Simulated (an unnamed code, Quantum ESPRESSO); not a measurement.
# Quantum ESPRESSO and the unnamed code on the carriers of NaMgBr3 (invented, perovskite type)

Wanted: the same band-edge quantities of NaMgBr3 (invented, perovskite type) from two programs at one cell.

Main program and level: Quantum ESPRESSO 7.5 and the unnamed code; DFT PBE, scalar-relativistic, plane waves, GBRV ultrasoft pseudopotentials, in the first sound run; inputs show where later runs differ.

## Step 1: The structure

Symmetry: Pm-3m, No. 221, cubic system. Conventional cell: a = 5.311 Å, b = 5.311 Å, c = 5.311 Å, α = 90.00°, β = 90.00°, γ = 90.00°. Nearest to Na lie 12 Br at 3.76 Å. Mg has 6 Br at 2.66 Å nearest. Br has 2 Mg at 2.66 Å and 4 Na at 3.76 Å nearest. Farther neighbours and most contacts between anions are not listed.

## Step 2: Ground state, Quantum ESPRESSO

The self-consistent density of the unstrained cell, on which its band runs build.

File scf.in:

```
&control
   calculation = 'scf'
   prefix = 'x'
   outdir = './tmp'
   pseudo_dir = './pseudo'
   tprnfor = .true.
   tstress = .true.
/
&system
   ibrav = 0
   nat = 5
   ntyp = 3
   ecutwfc = 45.0
   ecutrho = 270.0
   occupations = 'fixed'
   nbnd = 22
/
&electrons
   conv_thr = 1.0d-12
   mixing_beta = 0.7
   electron_maxstep = 100
/
ATOMIC_SPECIES
 Na     22.9898  Na.upf
 Mg     24.3050  Mg.upf
 Br     79.9040  Br.upf
CELL_PARAMETERS angstrom
     5.311130899    0.000000000    0.000000000
     0.000000000    5.311130899    0.000000000
     0.000000000    0.000000000    5.311130899
ATOMIC_POSITIONS crystal
 Na     0.000000000   0.000000000   0.000000000
 Mg     0.500000000   0.500000000   0.500000000
 Br     0.500000000   0.500000000   0.000000000
 Br     0.500000000   0.000000000   0.500000000
 Br     0.000000000   0.500000000   0.500000000
K_POINTS automatic
 4 4 4 0 0 0
```

The run is started by

```console
$ OMP_NUM_THREADS=1 mpirun -n 4 pw.x -nk 4 -in scf.in > scf.out
```

Log:

```text
Program PWSCF v.7.5

     This program is part of the open-source Quantum ESPRESSO suite
     for quantum simulation of materials; please cite
         "P. Giannozzi et al., J. Phys.:Condens. Matter 21 395502 (2009);
         "P. Giannozzi et al., J. Phys.:Condens. Matter 29 465901 (2017);
         "P. Giannozzi et al., J. Chem. Phys. 152 154105 (2020);
     in publications or presentations arising from this work. More details at

     Message from routine setup:
     using ibrav=0 with symmetry is DISCOURAGED, use correct ibrav instead

     G-vector sticks info
     --------------------
     sticks:   dense  smooth     PW     G-vecs:    dense   smooth      PW
     Sum        2161    1449    421                75445    41347    6619

     Using Slab Decomposition

     bravais-lattice index     =            0
     lattice parameter (alat)  =      10.0366  a.u.
     unit-cell volume          =    1011.0150 (a.u.)^3
     number of atoms/cell      =            5
     number of atomic types    =            3
     number of electrons       =        40.00
     number of Kohn-Sham states=           22
     kinetic-energy cutoff     =      45.0000  Ry
     charge density cutoff     =     270.0000  Ry
     scf convergence threshold =      1.0E-12
     mixing beta               =       0.7000
     number of iterations used =            8  plain     mixing
     Exchange-correlation=  SLA  PW   PBX  PBC
                           (   1   4   3   4   0   0   0)

     celldm(1)=  10.036583  celldm(2)=   0.000000  celldm(3)=   0.000000
     celldm(4)=   0.000000  celldm(5)=   0.000000  celldm(6)=   0.000000

     crystal axes: (cart. coord. in units of alat)
               a(1) = (   1.000000   0.000000   0.000000 )
               a(2) = (   0.000000   1.000000   0.000000 )
               a(3) = (   0.000000   0.000000   1.000000 )

     reciprocal axes: (cart. coord. in units 2 pi/alat)
               b(1) = (  1.000000  0.000000  0.000000 )
               b(2) = (  0.000000  1.000000  0.000000 )
               b(3) = (  0.000000  0.000000  1.000000 )

     PseudoPot. # 1 for Na read from file:
     ./pseudo/Na.upf
     Pseudo is Ultrasoft, Zval =  9.0
     Using radial grid of  819 points,  5 beta functions with:
                l(1) =   0
                l(2) =   0
                l(3) =   1
                l(4) =   1
                l(5) =   2
     Q(r) pseudized with  8 coefficients,  rinner =    1.250   1.250   1.250
                                                       1.250   1.250

     PseudoPot. # 2 for Mg read from file:
     ./pseudo/Mg.upf
     Pseudo is Ultrasoft, Zval = 10.0
     Using radial grid of  821 points,  7 beta functions with:
                l(1) =   0
                l(2) =   0
                l(3) =   0
                l(4) =   1
                l(5) =   1
                l(6) =   2
                l(7) =   2
     Q(r) pseudized with  8 coefficients,  rinner =    1.200   1.200   1.200
                                                       1.200   1.200

     PseudoPot. # 3 for Br read from file:
     ./pseudo/Br.upf
     Pseudo is Ultrasoft + core correction, Zval =  7.0
     Using radial grid of  879 points,  6 beta functions with:
                l(1) =   0
                l(2) =   0
                l(3) =   1
                l(4) =   1
                l(5) =   2
                l(6) =   2
     Q(r) pseudized with  8 coefficients,  rinner =    1.100   1.100   1.100
                                                       1.100   1.100

     atomic species   valence    mass     pseudopotential
     Na                9.00    22.98980     Na( 1.00)
     Mg               10.00    24.30500     Mg( 1.00)
     Br                7.00    79.90400     Br( 1.00)

     48 Sym. Ops., with inversion, found

   Cartesian axes

     site n.     atom                  positions (alat units)
         1        Na     tau(   1) = (   0.0000000   0.0000000   0.0000000  )
         2        Mg     tau(   2) = (   0.5000000   0.5000000   0.5000000  )
         3        Br     tau(   3) = (   0.5000000   0.5000000   0.0000000  )
         4        Br     tau(   4) = (   0.5000000   0.0000000   0.5000000  )
         5        Br     tau(   5) = (   0.0000000   0.5000000   0.5000000  )

     number of k points=    10
                       cart. coord. in units 2pi/alat
        k(    1) = (   0.0000000   0.0000000   0.0000000), wk =   0.0312500
        k(    2) = (   0.0000000   0.0000000   0.2500000), wk =   0.1875000
        k(    3) = (   0.0000000   0.0000000  -0.5000000), wk =   0.0937500
        k(    4) = (   0.0000000   0.2500000   0.2500000), wk =   0.3750000
        k(    5) = (   0.0000000   0.2500000  -0.5000000), wk =   0.3750000
        k(    6) = (   0.0000000  -0.5000000  -0.5000000), wk =   0.0937500
        k(    7) = (   0.2500000   0.2500000   0.2500000), wk =   0.2500000
        k(    8) = (   0.2500000   0.2500000  -0.5000000), wk =   0.3750000
        k(    9) = (   0.2500000  -0.5000000  -0.5000000), wk =   0.1875000
        k(   10) = (  -0.5000000  -0.5000000  -0.5000000), wk =   0.0312500

     Dense  grid:    75445 G-vectors     FFT dimensions: (  54,  54,  54)

     Smooth grid:    41347 G-vectors     FFT dimensions: (  45,  45,  45)

     Initial potential from superposition of free atoms

     starting charge      39.6934, renormalised to      40.0000
     Starting wfcs are   22 randomized atomic wfcs

     per-process dynamical memory:    59.0 Mb

     Self-consistent Calculation

     iteration #  1     ecut=    45.00 Ry     beta= 0.70
     Davidson diagonalization with overlap
     ethr =  1.00E-02,  avg # of iterations =  2.6

     Threshold (ethr) on eigenvalues was too large:
     Diagonalizing with lowered threshold

     Davidson diagonalization with overlap
     ethr =  4.37E-04,  avg # of iterations =  2.3

     total energy              =    -361.67282217 Ry
     estimated scf accuracy    <       0.15814101 Ry

     iteration #  2     ecut=    45.00 Ry     beta= 0.70
     Davidson diagonalization with overlap
     ethr =  3.95E-04,  avg # of iterations =  2.1

     total energy              =    -361.71171851 Ry
     estimated scf accuracy    <       0.02065276 Ry

     iteration #  3     ecut=    45.00 Ry     beta= 0.70
     Davidson diagonalization with overlap
     ethr =  5.16E-05,  avg # of iterations =  2.3

     total energy              =    -361.71477349 Ry
     estimated scf accuracy    <       0.00065722 Ry

     iteration #  4     ecut=    45.00 Ry     beta= 0.70
     Davidson diagonalization with overlap
     ethr =  1.64E-06,  avg # of iterations =  4.5

     total energy              =    -361.71485601 Ry
     estimated scf accuracy    <       0.00005482 Ry

     iteration #  5     ecut=    45.00 Ry     beta= 0.70
     Davidson diagonalization with overlap
     ethr =  1.37E-07,  avg # of iterations =  2.0

     total energy              =    -361.71486242 Ry
     estimated scf accuracy    <       0.00000412 Ry

     iteration #  6     ecut=    45.00 Ry     beta= 0.70
     Davidson diagonalization with overlap
     ethr =  1.03E-08,  avg # of iterations =  3.0

     total energy              =    -361.71486456 Ry
     estimated scf accuracy    <       0.00000103 Ry

     iteration #  7     ecut=    45.00 Ry     beta= 0.70
     Davidson diagonalization with overlap
     ethr =  2.56E-09,  avg # of iterations =  2.0

     total energy              =    -361.71486475 Ry
     estimated scf accuracy    <       0.00000002 Ry

     iteration #  8     ecut=    45.00 Ry     beta= 0.70
     Davidson diagonalization with overlap
     ethr =  4.30E-11,  avg # of iterations =  4.1

     total energy              =    -361.71486477 Ry
     estimated scf accuracy    <          5.6E-09 Ry

     iteration #  9     ecut=    45.00 Ry     beta= 0.70
     Davidson diagonalization with overlap
     ethr =  1.40E-11,  avg # of iterations =  2.0

     total energy              =    -361.71486477 Ry
     estimated scf accuracy    <          1.9E-11 Ry

     iteration # 10     ecut=    45.00 Ry     beta= 0.70
     Davidson diagonalization with overlap
     ethr =  1.00E-13,  avg # of iterations =  5.9

     total energy              =    -361.71486477 Ry
     estimated scf accuracy    <          1.2E-11 Ry

     iteration # 11     ecut=    45.00 Ry     beta= 0.70
     Davidson diagonalization with overlap
     ethr =  1.00E-13,  avg # of iterations =  2.0

     End of self-consistent calculation

          k = 0.0000 0.0000 0.0000 (  5137 PWs)   bands (ev):

   -73.1657 -49.7445 -39.9291 -39.9291 -39.9291 -21.6438 -21.6438 -21.6438
   -11.9337 -11.1797 -11.1797  -1.2288  -1.2288  -1.2288   1.0765   1.0765
     1.0765   1.3437   1.3437   1.3437   4.6162   5.0798

          k = 0.0000 0.0000 0.2500 (  5161 PWs)   bands (ev):

   -73.1657 -49.7445 -39.9292 -39.9291 -39.9291 -21.6439 -21.6438 -21.6438
   -11.8432 -11.2760 -11.1767  -1.1220  -1.1020  -1.1020   0.6785   0.8855
     0.8855   0.9664   1.2664   1.2664   5.5475   5.7785

          k = 0.0000 0.0000-0.5000 (  5110 PWs)   bands (ev):

   -73.1657 -49.7445 -39.9292 -39.9291 -39.9291 -21.6440 -21.6438 -21.6438
   -11.6988 -11.4263 -11.1737  -0.9410  -0.9410  -0.9094   0.0489   0.6096
     0.6096   0.8628   1.2520   1.2520   6.8586   6.9085

          k = 0.0000 0.2500 0.2500 (  5169 PWs)   bands (ev):

   -73.1657 -49.7445 -39.9292 -39.9292 -39.9291 -21.6439 -21.6439 -21.6438
   -11.7591 -11.3013 -11.2313  -1.5635  -0.9700  -0.4803   0.0370   0.7654
     0.8476   1.0398   1.0581   1.4361   6.1195   6.3629

          k = 0.0000 0.2500-0.5000 (  5166 PWs)   bands (ev):

   -73.1657 -49.7445 -39.9292 -39.9292 -39.9291 -21.6440 -21.6439 -21.6438
   -11.6196 -11.4210 -11.2469  -1.7025  -0.7986  -0.3437  -0.0263   0.4766
     0.6268   0.9683   1.0376   1.4927   7.0308   7.3743

          k = 0.0000-0.5000-0.5000 (  5216 PWs)   bands (ev):

   -73.1657 -49.7445 -39.9292 -39.9292 -39.9292 -21.6440 -21.6440 -21.6438
   -11.4447 -11.4158 -11.4158  -1.9993  -0.6116  -0.6054   0.4851   0.4851
     0.6443   0.6443   0.7468   1.8593   7.1259   8.8231

          k = 0.2500 0.2500 0.2500 (  5166 PWs)   bands (ev):

   -73.1657 -49.7445 -39.9292 -39.9292 -39.9292 -21.6439 -21.6439 -21.6439
   -11.6849 -11.2974 -11.2974  -2.0096  -0.3940  -0.3940  -0.0660   0.3082
     0.3082   1.4440   1.4451   1.4451   6.4595   6.6057

          k = 0.2500 0.2500-0.5000 (  5128 PWs)   bands (ev):

   -73.1657 -49.7445 -39.9292 -39.9291 -39.9291 -21.6440 -21.6439 -21.6439
   -11.5582 -11.4161 -11.2936  -2.2458  -0.3656  -0.1566  -0.1362  -0.0868
     0.5635   1.3386   1.4535   1.5761   6.6262   7.4732

          k = 0.2500-0.5000-0.5000 (  5140 PWs)   bands (ev):

   -73.1657 -49.7445 -39.9292 -39.9292 -39.9291 -21.6440 -21.6440 -21.6439
   -11.4258 -11.4112 -11.4112  -2.5600  -0.5647  -0.2170  -0.2170   0.1661
     0.7538   1.4551   1.4551   1.8656   6.2667   8.3301

          k =-0.5000-0.5000-0.5000 (  5232 PWs)   bands (ev):

   -73.1657 -49.7445 -39.9292 -39.9292 -39.9292 -21.6440 -21.6440 -21.6440
   -11.4066 -11.4066 -11.4066  -2.9126  -0.5158  -0.5158  -0.5158   0.7609
     0.7609   1.8720   1.8720   1.8720   5.7578   7.7250

     highest occupied, lowest unoccupied level (ev):     1.8720    4.6162

!    total energy              =    -361.71486477 Ry
     estimated scf accuracy    <          4.8E-13 Ry

     The total energy is the sum of the following terms:
     one-electron contribution =    -217.70909897 Ry
     hartree contribution      =     115.93443336 Ry
     xc contribution           =    -109.81658503 Ry
     ewald contribution        =    -150.12361413 Ry

     convergence has been achieved in  11 iterations

     Forces acting on atoms (cartesian axes, Ry/au):

     atom    1 type  1   force =     0.00000000    0.00000000    0.00000000
     atom    2 type  2   force =     0.00000000    0.00000000    0.00000000
     atom    3 type  3   force =     0.00000000    0.00000000    0.00000000
     atom    4 type  3   force =     0.00000000    0.00000000    0.00000000
     atom    5 type  3   force =     0.00000000    0.00000000    0.00000000

     Total force =     0.000000     Total SCF correction =     0.000000

     Computing stress (Cartesian axis) and pressure

          total   stress  (Ry/bohr**3)                   (kbar)     P=        0.01
   0.00000007   0.00000000   0.00000000            0.01        0.00        0.00
   0.00000000   0.00000007   0.00000000            0.00        0.01        0.00
   0.00000000   0.00000000   0.00000007            0.00        0.00        0.01

     Writing all to output data dir ./tmp/x.save/ :
     XML data file, charge density, pseudopotentials, collected wavefunctions

   JOB DONE.
```

The job ended after 12 s (4 MPI ranks of Intel Xeon Platinum 8488C (Sapphire Rapids), shared host; peak memory 0.19 GiB; 49 s of CPU time).

A gap read on the k-mesh alone can miss the band edges.

This step gave:

```
free energy                  : -4921.3814 eV
energy per atom              : -984.2763 eV
volume per atom              : 29.96 Å³
pressure                     : 0.001 GPa
gap on the ground-state mesh : 2.744 eV
```

At this level the gap is 2.74 eV on the k-mesh of the self-consistent run, which can miss the band edges.

(Part 1 of 5 ends here.)

[Launcher and loader lines and one remark on files are left out of these logs.]

[Logs are printed without paths, hosts, clocks, repeated set-up lines and the standing remarks that a program may print on its own settings, such as how far it seeks lower states.]

[Hosts, paths, dates, database ids (printed as entryN), source tags and the programs' standing remarks are cut or masked in the printed files.]
